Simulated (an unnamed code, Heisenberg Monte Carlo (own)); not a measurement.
**1 ML Co on Os(0001), fcc site, 3 substrate layers: the spin model worked by hand**

Task: from a short table of exchange couplings for 1 ML Co on Os(0001), fcc site, 3 substrate layers, derive the molecular field and what follows from it.

Calculated with the unnamed code; PBE; plane-wave spin-polarised DFT, collinear, PAW, exchange couplings from one run's states; PAW set soft_1.

In doubt: couplings from runs with rigid moments are approximate, which bears on exchange couplings and what follows from them.

## Step 1: The structure

The cell holds 4 atoms: 3 Os and 1 Co. Cell: a = 2.734 Å, b = 2.734 Å, c = 20.407 Å, α = 90.0°, β = 90.0°, γ = 120.0°. pseudomorphic film on a typed substrate lattice, hard-sphere layer spacings, unrelaxed, 14 A of vacuum. Vacuum lies along c.

## Step 2: Given

File input.yaml:

```yaml
crystal:
  lattice:
    - [2.7341, 0.0, 0.0]
    - [-1.36705, 2.3678, 0.0]
    - [0.0, 0.0, 20.407087]
  atoms:
    - { symbol: Os, position: [0.0, 0.0, 0.343018] }
    - { symbol: Os, position: [0.666667, 0.333333, 0.448856] }
    - { symbol: Os, position: [0.0, 0.0, 0.554695] }
    - { symbol: Co, position: [0.333333, 0.666667, 0.656982], spin: 1.8 }
magnetization:
  spin_polarized: true
kpoints:
  mp_grid: { grid: [16, 16, 1] }
  band_path:
    path:
      - [0.0, 0.0, 0.0]
      - [0.5000000045, -6.0e-09, 0.0]
      - [0.3333333363, 0.3333333244, 0.0]
      - [0.0, 0.0, 0.0]
    npoints: 11
hamiltonian:
  xc: pbe
  pseudopotentials: { kind: paw, paw: { folder: soft_1 } }
scf:
  occupations: { method: fermi_dirac, width: 0.05 }
  lower_state_search: "off"
output:
  write_bands: true
  eigenstates:
    nscf_kmesh: { grid: [22, 22, 1] }
    top_band: c49
    exchange_couplings: { magnetic: [{ species: Co }] }
checkpoint:
  read: ground.run
```

On the command line:

```bash
$ dft run input.yaml --threads 4 --pin off --max-ram 8192MiB --backend cpu --events-out ev --progress --plain --runs-dir out
```

Numbers of over 12 decimals in the logs are rounded to 6 here.

Output:

```text
[...]
k-point 0 ↑: bands = [... 29 lower, 4.6425, 4.6425, 5.4319, 5.4319, 6.3332, 6.3652, 6.3652, 7.3228, ... 4 higher]
  k-point 1 ↑: bands = [... 29 lower, 4.7098, 4.7454, 5.3075, 5.4357, 6.1662, 6.3080, 6.3207, 7.0765, ... 4 higher]
  k-point 2 ↑: bands = [... 29 lower, 4.7304, 4.9878, 5.0731, 5.5164, 5.6314, 6.2557, 6.2575, 7.1620, ... 4 higher]
  k-point 29 ↓: bands = [... 29 lower, 6.1240, 7.0028, 7.1788, 7.7241, 7.8079, 8.3488, 8.7112, 11.6210, ... 4 higher]
[key lines of the parts left out:]
SCF converged after 3 iterations
Magnetization: 1.8621 μB (33.4310 up, 31.5690 down)
Free energy (F): -39281.404008 eV
Fermi energy:    6.868574 eV
```

It took 4.2 min on 4 threads of Arm Neoverse V2, shared host; peak memory 2.3 GiB; 17 min of CPU time.

This run about the ferromagnetic state, at constrained moments, gave the couplings below. The convention is E = −Σ J_ij e_i·e_j over ordered pairs of unit vectors, so every pair counts twice and J > 0 favours parallel moments. The Co atoms that carry the moments see the same couplings, so one of them stands for all; s is +1 for neighbours whose moment is parallel in this state and −1 for opposed ones.

| distance (Å) | neighbours z | s | J (meV) |
| --- | --- | --- | --- |
| 2.73 | 6 | +1 | 14.8 |
| 4.74 | 6 | +1 | 2.53 |
| 5.47 | 6 | +1 | -1.34 |

Shells beyond 5.47 Å are left out: from this cut on the running sum stays, over the next shells, within 2.5 % of the sum out to 9.5 Å, so closeness to the program's value is partly built in; the exercise shows the formula.

## Step 3: Mean-field temperature

In mean field each spin sees h = 2 J₀ m along its own direction, with J₀ = Σ z s J (the 2 comes from counting each pair twice). For classical unit spins m = coth x − 1/x with x = h/k_BT, which is x/3 for small x, so order sets in at k_BT = 2 J₀/3.

| distance (Å) | z × s × J | term (meV) | running J₀ (meV) | 2 J₀/3k_B (K) |
| --- | --- | --- | --- | --- |
| 2.73 | 6 × (+1) × (14.8) | 88.8 | 88.8 | 687 |
| 4.74 | 6 × (+1) × (2.53) | 15.2 | 104 | 804 |
| 5.47 | 6 × (+1) × (-1.34) | -8.04 | 95.9 | 742 |

With k_B = 0.08617 meV/K: T = 2 × 95.94 / (3 × 0.08617) = 742 K. The program, summing all shells, gives 736 K.

## Step 4: A magnon energy

A small precession e_i ∝ exp(iq·R_i) about the ferromagnet obeys ħω(q) = (2g/μ)[J(0) − J(q)], without damping, with g = 2, μ = 1.889 the moment in Bohr magnetons that a rotation carries, and J(q) = Σ J cos(q·R). At the point M, q = (0.500, 0.000, 0.000) in fractions of the reciprocal vectors:

| distance (Å) | z | Σ cos(q·R) | (z − Σ cos) × J (meV) |
| --- | --- | --- | --- |
| 2.73 | 6 | -2.00 | 118 |
| 4.74 | 6 | -2.00 | 20.2 |
| 5.47 | 6 | 6.00 | 0 |

The sum is 139 meV, so ħω = 4 × 138.6 / 1.889 = 294 meV. The program's branch has 281 meV there.

## Step 5: A check against total energies

The energy of a collinear order is −Σ z s J a spin, with the signs s of that order. Summed by program over every pair out to 9.5 Å, against the free energies of self-consistent runs at a smearing of 0.05 eV (meV a magnetic atom, above «ferro +»; q in fractions of the reciprocal vectors of the smallest cell):

| typed order | from the couplings | self-consistent | largest moment (μB) |
| --- | --- | --- | --- |
| antiferro q=(0,1/2,0) +− | 136 | 115 | 1.61 |

## Step 6: Outcome

| Property | Result |
| --- | --- |
| J₀ from the table | 95.9 meV |
| mean-field temperature by hand | 742 K |
| mean-field temperature of the program | 736 K |
| magnon at M, by hand and by the program | 294 and 281 meV |

The table gives J₀ = 95.9 meV and a mean-field temperature of 742 K, 0.88 % from the program's value. Summed by distance, the neighbours at 2.73 Å support the order most, with 88.8 meV. The negative terms, 1 of 3, work against the order and lower J₀ by 8.04 meV together. The couplings miss the energies of the other orders by up to 18 %; leaving out the last 1 Å of pairs moves the sums by under 0.01 meV.

To bear in mind: Isotropic couplings in fewer than three dimensions give no order above 0 K, so the mean-field number is a scale of the couplings and no transition. Couplings at another state differ pair by pair by 36 % of their summed size (both at rigid moments); this tests the other formula, not the couplings tabled. In sibling runs with other settings (the kind of rotation and strain; 1 of 7 at rigid moments) the mean-field temperature, where this order stays the lowest by its couplings, runs from 662 to 756 K. This exercise is set only for crystals whose listed pairs give the program's mean-field value within 4 %, so that agreement is no test of the method. Temperatures are for classical spins of fixed length. The program's own search for lower states was off in the run that this rests on.

[Logs and program files are shortened in this print: banners, set-up blocks, solver, clock and traceback lines can be left out without a mark of their own.]

[Logs are printed without paths, hosts, clocks, repeated set-up lines and the standing remarks that a program may print on its own settings, such as how far it seeks lower states.]

[Hosts, paths, dates, database ids (printed as entryN), source tags and the programs' standing remarks are cut or masked in the printed files.]

[Where a cell is said to come from a database of computed structures, the database is the Materials Project.]
